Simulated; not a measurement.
# Calculated records

```
! title: ZrGeTe3 (built on the sites of a database entry of ZrPbO3): the cell at rest
! method: DFT PBEsol, scalar-relativistic, plane waves, PAW
! program: unnamed code
! settings of one run: cutoff 420 eV, 6×6×6 k-mesh, Methfessel-Paxton occupations, smearing width 0.15 eV
! cost: 4 runs, 17 s in all on 8 threads of Arm Neoverse V2, shared host (the runs of this entry)
! notes: The structure was built from a prototype and need not be the compound’s stable phase. Spin-orbit coupling is left out, which can matter for the heavy elements here. The starting cell was built on a prototype and not taken from a measurement, so the phase need not exist.
! space group after relaxation (within 0.01 Å): Pm-3m
! lattice constant a: 5.495 Å
! lattice constant b: 5.495 Å
! lattice constant c: 5.495 Å
! volume per atom: 33.2 Å³
CELL_PARAMETERS angstrom
5.49451 0.00000 0.00000
0.00000 5.49451 0.00000
0.00000 0.00000 5.49451
ATOMIC_POSITIONS crystal
Zr 0.00000 0.00000 0.00000
Ge 0.50000 0.50000 0.50000
Te 0.50000 0.00000 0.00000
Te 0.00000 0.00000 0.50000
Te 0.00000 0.50000 0.00000
```

[Logs are printed without paths, hosts, clocks, repeated set-up lines and the standing remarks that a program may print on its own settings, such as how far it seeks lower states.]

[Hosts, paths, dates, database ids (printed as entryN), source tags and the programs' standing remarks are cut or masked in the printed files.]
